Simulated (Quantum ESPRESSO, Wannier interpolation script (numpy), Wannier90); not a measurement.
# Turning the moments of 2H MnSe2 monolayer, part 2 of 2

The moments of 2H MnSe2 monolayer are set along different axes. Does the Hall vector follow them, and does its size change?

Quantum ESPRESSO and Wannier90; PBE, plane waves, spinors with spin–orbit coupling; Wannier interpolation.

So far. Step 3 (Relaxation): Over 10 geometries the lattice constant goes from 3.388 to 3.354 Å and the thickness between the outer atoms from 3.04 to 3.04 Å; the total force ends at 7.0e-4 eV/Å. Step 4 (Self-consistent run, Quantum ESPRESSO): The run ends ferromagnetic, in the typed pattern.

### Step 8. Interpolation on dense meshes

Level of this step: Wannier interpolation of PBE plane-wave DFT on spinors with spin-orbit coupling, PseudoDojo norm-conserving fully relativistic potentials; rigid bands, intrinsic parts; majority spin along the axis (Wannier interpolation script (numpy)).

The Berry curvature peaks sharply where spin–orbit coupling splits states near the Fermi energy, so the sum is repeated on finer meshes, and a temperature smooths the occupation step.

A script takes Wannier90's subspace and gauge as they are, with no iterations of its own, and reads the exact spin matrices. Pairs of states closer than 0.02 eV are damped in the spin and orbital sums (the key broadening serves the optics alone). Meshes are rounded to multiples of the Wannier mesh, and the results are averaged over the point group, which imposes its zeros and equalities. The cell holds 16.4 Å along the normal, vacuum included. Logs give S/cm of that cell; tables and results give the sheet's conductance, and components with a current or field along the normal have no meaning. The axis is that of the majority spin, which the programs print as a positive magnetization.

Contents of berry.in:

```
seed = w
model = wannier90
reduce_mesh = true
fermi_energy = 1.15171
temperature = 100
threads = 4
electrons = 19
moments = 0.000 -0.000 2.501  0.000 -0.000 -0.135  -0.000 0.000 -0.135
meshes = 55 55 1  120 120 1  180 180 1
outer_window = -13.93 21.81
frozen_window = -13.93 4.15
broadening = 0.1
plane = -0.5 -0.5 -0.0  1 0 0  0 1 0
plane_points = 61
node_window = 0.2
node_mesh = 14
```

The run is started by

```
python berry.py berry.in
```

Log:

```text
Wannier interpolation of Berry-phase quantities

 bands 94, functions 28, k-points 25 (5 5 1), neighbours 8
 states in the outer window: 76 to 93; frozen: 26 to 26
 subspace: Omega_I = 28.6584 A^2 [...]; least singular value of the projections 3.88e-01; [...]; share on the trial orbitals 0.9658
 total spread 39.0385 A^2
   n      centre (A)                     spread (A^2)
   1   -0.0002    0.0001    8.1750     2.1332
   2   -0.0002    0.0001    8.1750     2.2718
   3    0.0000    0.0000    8.1750     0.6627
   4    0.0000    0.0000    8.1750     0.9371
   5    0.0000   -0.0045    8.1750     0.6389
   6    0.0000   -0.0079    8.1750     0.7718
[...]
sums are averaged over 12 operations of the point group (6 with time reversal)
 Fermi level of the model for 19 electrons at 100 K: 1.1475 eV (-4 meV from the typed one)
 model ready after 1 s

 anomalous Hall conductivity at the Fermi level (S/cm)
   mesh            T = 0: yz          zx          xy    |  T: yz          zx          xy       seconds   points summed
   55   55    1          0.0         0.0       -35.4  |         0.0         0.0       -35.6       1.2      3025
  120  120    1          0.0         0.0       -35.6  |         0.0         0.0       -35.2       1.1      2725
  180  180    1          0.0         0.0       -35.2  |         0.0         0.0       -35.1       2.3      5875
 mesh 55 55 1: spin Hall z:xy x:yz y:zx       1.3       0.6       0.4; orbital     309.2    -192.2      22.0; Nernst   0.000   0.000   0.040
 mesh 120 120 1: spin Hall z:xy x:yz y:zx       1.1       0.7       0.4; orbital     308.5    -191.7      22.2; Nernst   0.000   0.000   0.042
 mesh 180 180 1: spin Hall z:xy x:yz y:zx       1.1       0.7       0.4; orbital     308.7    -191.9      22.2; Nernst   0.000   0.000   0.042
 largest part removed by the averaging on the shifted mesh 55 55 1 (noise of model and mesh): ahc 0, shc 0, ohc 2

 at the Fermi level, T = 100 K: states below 19.000, density of states 2.647 /eV a cell
 anomalous Nernst conductivity yz zx xy (A/(m K)):     0.000     0.000     0.042
 plasma energies xx yy zz (eV):    2.218    2.218    0.000
 spin moment of the model (muB):    0.000    0.000    2.268
 orbital moment about the atoms (muB):   0.0000   0.0000   0.0881
 spin Hall conductivity ((hbar/e) S/cm); rows current, columns field
   x         0.0        0.0        0.0
             0.0        0.0        0.7
             0.0       -0.4        0.0
   y         0.0        0.0       -0.7
             0.0        0.0        0.0
             0.4        0.0        0.0
   z         0.0        1.1        0.0
            -1.1        0.0        0.0
             0.0        0.0        0.0
 orbital (atom-centred) Hall conductivity ((hbar/e) S/cm); rows current, columns field
   x         0.0        0.0        0.0
             0.0        0.0     -191.9
             0.0      -22.2        0.0
   y         0.0        0.0      191.9
             0.0        0.0        0.0
            22.2        0.0        0.0
   z         0.0      308.7        0.0
          -308.7        0.0        0.0
             0.0        0.0        0.0
[...]
curvature map on 61 x 61 points: largest |Omega| x y z (A^2)        0.0        0.0        6.7

 touching points of neighbouring bands within 0.2 eV: 12 found (0 s; the search isn't exhaustive)
    k (fractional)              lower band  E-EF (eV)  Chern number
  -0.1310  -0.1350   0.0000       20       0.180 line or unresolved
   0.2869   0.0231   0.0000       19      -0.107 line or unresolved
   0.0230   0.2870   0.0000       19      -0.107 line or unresolved
   0.1598  -0.2757   0.0000       19       0.113 line or unresolved
  -0.2757   0.1598   0.0000       19       0.114 line or unresolved
   0.1463  -0.2699   0.0000       20       0.158 line or unresolved
  -0.2699   0.1463   0.0000       20       0.158 line or unresolved
   0.2706  -0.0885   0.0000       20       0.169 line or unresolved
  -0.0887   0.2706   0.0000       20       0.169 line or unresolved
  -0.2691   0.3037   0.0000       19      -0.055 line or unresolved
   0.3037  -0.2691   0.0000       19      -0.055 line or unresolved
   0.1608   0.1091   0.0000       20       0.167 line or unresolved

 done after 8 s
```

Run time: 8.7 s. Hardware: 4 threads of Arm Neoverse V1, shared host; peak memory 0.19 GiB; 24 s of CPU time.

The model follows the run's bands within 1.5 eV of the Fermi energy to 18 meV r.m.s. and 62 meV at worst, inside the 50 and 400 meV that were set as limits.

On the meshes from coarse to fine the Hall conductance at 100 K reads -0.150, -0.148 and -0.148 e²/h. The last step changes it by under 1 %, so at the Fermi energy the sum has settled for this model.

On the meshes from coarse to fine the spin Hall component z:xy at 100 K reads 0.005, 0.005 and 0.005 (hbar/e) e²/h. The value is small.

T = 100 K, mesh [180, 180, 1]. Anomalous Hall conductivity, xy against shift of the Fermi energy, zero at the neutral filling:

shift of the Fermi energy (eV), anomalous Hall conductivity, xy (e²/h) and a bar from the least value:
```
    -1.50      -0.16 ##################
    -1.40       0.17 #######################
    -1.35       0.44 ##########################
    -1.25       0.62 #############################
    -1.20       0.26 ########################
    -1.10       0.01 #####################
    -1.00       0.04 #####################
    -0.95       0.05 #####################
    -0.85       0.05 #####################
    -0.75      -0.08 ####################
    -0.70      -0.10 ###################
    -0.60      -0.02 ####################
    -0.55       0.01 #####################
    -0.45       0.02 #####################
    -0.35       0.00 #####################
    -0.30      -0.01 ####################
    -0.20      -0.05 ####################
    -0.10      -0.10 ###################
    -0.05      -0.12 ###################
     0.00      -0.15 ###################
     0.05      -0.18 ##################
     0.10      -0.58 #############
     0.20      -0.39 ################
     0.30       0.72 ##############################
     0.35      -0.15 ###################
     0.45      -0.32 ################
     0.55      -0.34 ################
     0.60      -0.38 ################
     0.70      -0.45 ###############
     0.75      -0.49 ##############
     0.85      -0.58 #############
     0.95      -0.68 ############
     1.00      -0.74 ###########
     1.10      -0.87 #########
     1.20      -0.85 #########
     1.25      -0.34 ################
     1.35      -1.58 
     1.40      -0.64 ############
     1.50       0.29 ########################
```

T = 100 K, mesh [180, 180, 1]. Table of spin Hall conductivity, z:xy by shift of the Fermi energy, zero at the neutral filling:

shift of the Fermi energy (eV), spin Hall conductivity, z:xy ((hbar/e) e²/h) and a bar from the least value:
```
    -1.50      0.208 ##############
    -1.40      0.256 ###############
    -1.35      0.356 ###################
    -1.25      0.424 #####################
    -1.20      0.200 #############
    -1.10      0.009 #######
    -1.00     -0.005 ######
    -0.95     -0.011 ######
    -0.85     -0.018 ######
    -0.75      0.039 ########
    -0.70      0.054 #########
    -0.60      0.013 #######
    -0.55      0.005 #######
    -0.45      0.004 #######
    -0.35      0.012 #######
    -0.30      0.016 #######
    -0.20      0.014 #######
    -0.10      0.009 #######
    -0.05      0.008 #######
     0.00      0.005 #######
     0.05      0.011 #######
     0.10      0.064 #########
     0.20     -0.195 
     0.30     -0.146 ##
     0.35     -0.035 #####
     0.45      0.110 ##########
     0.55      0.184 #############
     0.60      0.201 ##############
     0.70      0.237 ###############
     0.75      0.256 ###############
     0.85      0.298 #################
     0.95      0.349 ###################
     1.00      0.374 ###################
     1.10      0.418 #####################
     1.20      0.419 #####################
     1.25      0.239 ###############
     1.35      0.430 #####################
     1.40      0.114 ###########
     1.50      0.683 ##############################
```

### Step 9. SCF on spinors, Quantum ESPRESSO

The moments are set along another axis, and the chain is run anew.

Starting order: parallel moments, majority spin along (1.00, 0.00, 0.00).

Contents of scf.in:

```
&control
  calculation = 'scf', prefix = 'w', outdir = './tmp', pseudo_dir = './pseudo'
/
&system
  ibrav = 0, nat = 3, ntyp = 2
  ecutwfc = 82
  occupations = 'smearing', smearing = 'fd', degauss = 0.003675
  nbnd = 59
  noncolin = .true., lspinorb = .true.
  starting_magnetization(1) = 0.400, angle1(1) = 90.0000, angle2(1) = 0.0000
/
&electrons
  conv_thr = 1e-09, mixing_beta = 0.4, mixing_mode = 'plain', electron_maxstep = 100
/
CELL_PARAMETERS angstrom
 3.35414873 0.00000000 0.00000000
 -1.67707437 2.90477801 0.00000000
 0.00000000 0.00000000 16.35000000
ATOMIC_SPECIES
 Mn 1.0 Mn.upf
 Se 1.0 Se.upf
ATOMIC_POSITIONS crystal
 Mn -0.00000000 -0.00000000 0.50000000
 Se 0.33333333 0.66666667 0.59297782
 Se 0.33333333 0.66666667 0.40702218
K_POINTS automatic
 7 7 1 0 0 0
```

The run is started by

```
OMP_NUM_THREADS=1 mpirun -n 4 pw.x -nk 4 -in scf.in > scf.out
```

Log:

```text
[excerpt: banner, timings and solver notes left out]
[banner, memory and clock lines left out]
     bravais-lattice index     =            0
     lattice parameter (alat)  =       6.3384  a.u.
     unit-cell volume          =    1075.0029 (a.u.)^3
     number of atoms/cell      =            3
     number of atomic types    =            2
     number of electrons       =        47.00
[...]
xc contribution           =    -133.39877920 Ry
     ewald contribution        =     665.26974844 Ry
     total magnetization       =     2.30     0.00     0.00 Bohr mag/cell
     absolute magnetization    =     3.09 Bohr mag/cell
     convergence has been achieved in  15 iterations
     XML data file, charge density, pseudopotentials, collected wavefunctions
                                        0.00s GPU  (     299 calls)
                                        0.00s GPU  (     299 calls)
[key lines of the parts left out:]
!    total energy              =    -702.73817797 Ry
the Fermi energy is     1.1537 ev
```

Wall time 3.4 min (4 MPI ranks).

Numbers from this step:

| Item | Value |
| --- | --- |
| Fermi energy | 1.154 eV |
| magnetization | 2.3, 0, 0 μB |
| absolute magnetization | 3.09 μB |

The run ends ferromagnetic, in the typed pattern.

### Step 10. Wannier90

Wannier90 is run for this member, with no localisation steps.

Contents of w.win:

```
num_wann = 28
num_bands = 94
exclude_bands = 1-28
dis_win_max = 21.81
dis_froz_max = 4.15
dis_num_iter = 100
dis_conv_tol = 1e-7
dis_mix_ratio = 0.8
num_iter = 0
conv_tol = 1e-6
conv_window = 4
num_print_cycles = 50
guiding_centres = true
spinors = true
spn_formatted = true
write_u_matrices = true
begin projections
f=-0.000000,-0.000000,0.500000:s;d
f=0.333333,0.666667,0.592978:s;p
f=0.333333,0.666667,0.407022:s;p
end projections
begin unit_cell_cart
ang
 3.35414873 0.00000000 0.00000000
 -1.67707437 2.90477801 0.00000000
 0.00000000 0.00000000 16.35000000
end unit_cell_cart
begin atoms_frac
Mn -0.00000000 -0.00000000 0.50000000
Se 0.33333333 0.66666667 0.59297782
Se 0.33333333 0.66666667 0.40702218
end atoms_frac
mp_grid = 5 5 1
begin kpoints
 0.0000000000 0.0000000000 0.0000000000
 0.0000000000 0.2000000000 0.0000000000
 0.0000000000 0.4000000000 0.0000000000
 ... (the rest of the uniform mesh)
end kpoints
```

The run is started by

```
OMP_NUM_THREADS=1 mpirun -n 4 wannier90.x w > wannier90.out
```

Log:

```text
[excerpt: banners, tables of k-points and intermediate centres left out]
                                    SYSTEM
                                    ------
                              Lattice Vectors (Ang)
                    a_1     3.354149   0.000000   0.000000
                    a_2    -1.677074   2.904778   0.000000
                    a_3     0.000000   0.000000  16.350000
                   Unit Cell Volume:     159.29899  (Ang^3)
                        Reciprocal-Space Vectors (Ang^-1)
                    b_1     1.873258   1.081526  -0.000000
[...]
 All done: wannier90 exiting
```

Wannier90's subspace iteration was stopped at its cap, which is common practice; the check of the interpolation is the first test of the model.

Read from the output:

| Quantity | Value |
| --- | --- |
| gauge-invariant spread | 28.64 Å² |
| diagonal spread | 0.03564 Å² |
| off-diagonal spread | 10.38 Å² |
| total spread | 39.06 Å² |

Interpolated by postw90 (geninterp) along a path through the zone, the model misses the run's bands near the Fermi energy by 18 meV r.m.s. (64 meV at most).

### Step 11. Interpolation on dense meshes

The same sums are made on Wannier90's model.

Contents of berry.in:

```
seed = w
model = wannier90
reduce_mesh = true
fermi_energy = 1.15375
temperature = 100
threads = 4
electrons = 19
moments = 2.530 -0.000 0.000  -0.133 0.000 -0.000  -0.133 0.000 0.000
meshes = 55 55 1  120 120 1  180 180 1
outer_window = -13.92 21.81
frozen_window = -13.92 4.15
broadening = 0.1
plane = -0.5 -0.5 -0.0  1 0 0  0 1 0
plane_points = 61
node_window = 0.2
node_mesh = 14
```

The run is started by

```
python berry.py berry.in
```

Log:

```text
Wannier interpolation of Berry-phase quantities

 bands 94, functions 28, k-points 25 (5 5 1), neighbours 8
 states in the outer window: 76 to 93; frozen: 26 to 26
 subspace: Omega_I = 28.6418 A^2 [...]; least singular value of the projections 3.87e-01; [...]; share on the trial orbitals 0.9655
 total spread 39.0590 A^2
   n      centre (A)                     spread (A^2)
   1   -0.0040    0.0324    8.1750     2.2062
   2   -0.0040    0.0324    8.1750     2.2062
   3    0.0000   -0.0005    8.1750     0.8001
   4    0.0000   -0.0005    8.1750     0.8001
   5    0.0000   -0.0062    8.1750     0.7053
   6    0.0000   -0.0062    8.1750     0.7053
[...]
sums are averaged over 4 operations of the point group (2 with time reversal)
 Fermi level of the model for 19 electrons at 100 K: 1.1577 eV (+4 meV from the typed one)
 model ready after 2 s

 anomalous Hall conductivity at the Fermi level (S/cm)
   mesh            T = 0: yz          zx          xy    |  T: yz          zx          xy       seconds   points summed
   55   55    1          2.4         0.0         0.0  |         2.4         0.0         0.0       1.2      3025
  120  120    1          2.4         0.0         0.0  |         2.4         0.0         0.0       1.6      3925
  180  180    1          2.4         0.0         0.0  |         2.4         0.0         0.0       3.4      8575
 mesh 55 55 1: spin Hall z:xy x:yz y:zx    -210.5      -2.1       0.7; orbital     304.7    -190.2      34.9; Nernst  -0.002   0.000   0.000
 mesh 120 120 1: spin Hall z:xy x:yz y:zx    -230.2      -2.1      -5.9; orbital     301.5    -190.4      40.1; Nernst  -0.001   0.000   0.000
 mesh 180 180 1: spin Hall z:xy x:yz y:zx    -236.5      -2.1      -5.0; orbital     302.1    -190.6      38.6; Nernst  -0.001   0.000   0.000
 largest part removed by the averaging on the shifted mesh 55 55 1 (noise of model and mesh): ahc 0, shc 68, ohc 6

 at the Fermi level, T = 100 K: states below 19.000, density of states 2.524 /eV a cell
 anomalous Nernst conductivity yz zx xy (A/(m K)):    -0.001     0.000     0.000
 plasma energies xx yy zz (eV):    2.157    2.177    0.000
 spin moment of the model (muB):    2.285    0.000    0.000
 orbital moment about the atoms (muB):   0.0035   0.0000   0.0000
 spin Hall conductivity ((hbar/e) S/cm); rows current, columns field
   x         0.0        0.0        0.0
             0.0        0.0       -2.1
             0.0       13.8        0.0
   y         0.0        0.0       -0.1
             0.0        0.0        0.0
            -5.0        0.0        0.0
   z         0.0     -236.5        0.0
           139.8        0.0        0.0
             0.0        0.0        0.0
 orbital (atom-centred) Hall conductivity ((hbar/e) S/cm); rows current, columns field
   x         0.0        0.0        0.0
             0.0        0.0     -190.6
             0.0      -37.1        0.0
   y         0.0        0.0      193.1
             0.0        0.0        0.0
            38.6        0.0        0.0
   z         0.0      302.1        0.0
          -317.1        0.0        0.0
             0.0        0.0        0.0
 Berry curvature dipole D_ab:   0.0000   0.0000  -0.0012   0.0000   0.0000   0.0000   0.0000   0.0000   0.0000

[...]
curvature map on 61 x 61 points: largest |Omega| x y z (A^2)        1.2        0.6       25.4

 touching points of neighbouring bands within 0.2 eV: 0 found (0 s; the search isn't exhaustive)
    k (fractional)              lower band  E-EF (eV)  Chern number

 done after 10 s
```

Wall time 11 s (4 threads); peak memory 0.19 GiB.

The model follows the run's bands within 1.5 eV of the Fermi energy to 18 meV r.m.s. and 64 meV at worst, inside the 50 and 400 meV that were set as limits.

The magnetic point group allows no Hall current in the plane, so the Hall and Nernst sums vanish at every filling.

### Step 12. The runs together

```csv
run,"Hall conductance, xy (e²/h)","miss along the path near the Fermi energy, r.m.s. (eV)"
"spin along (0.00, 0.00, 1.00)",-0.148,0.0178
"spin along (1.00, 0.00, 0.00)",0,0.0181
```

### Step 13. Outcome

```yaml
hall_conductance_xy_spin_along_0p00_0p00_1p00: -0.148 e²/h
hall_conductance_xy_spin_along_1p00_0p00_0p00: 0 e²/h
```

The sheet's Hall conductance is -0.148 e²/h with the spin along the normal and 0 e²/h with it in the plane, where the symmetry of this direction forbids it at every filling. The free energy is lowest for spin along (1.00, 0.00, 0.00), by 1.8 meV a cell; on these meshes that difference is a rough guide at best. Only the intrinsic part is computed; wherever there are carriers, scattering adds side-jump and skew parts of either sign. The typed magnetic state was kept; it was not shown to be the lowest, and a real sample may order otherwise.

[Logs and program files are shortened in this print: banners, set-up blocks, solver, clock and traceback lines can be left out without a mark of their own.]

[Logs are printed without paths, hosts, clocks, repeated set-up lines and the standing remarks that a program may print on its own settings, such as how far it seeks lower states.]

[Hosts, paths, dates, database ids (printed as entryN), source tags and the programs' standing remarks are cut or masked in the printed files.]

[Where a cell is said to come from a database of computed structures, the database is the Materials Project.]

[Lattice constants of own cells that a recipe calls measured were typed without a cited source.]

[This study's Quantum ESPRESSO runs used version 7.5.]
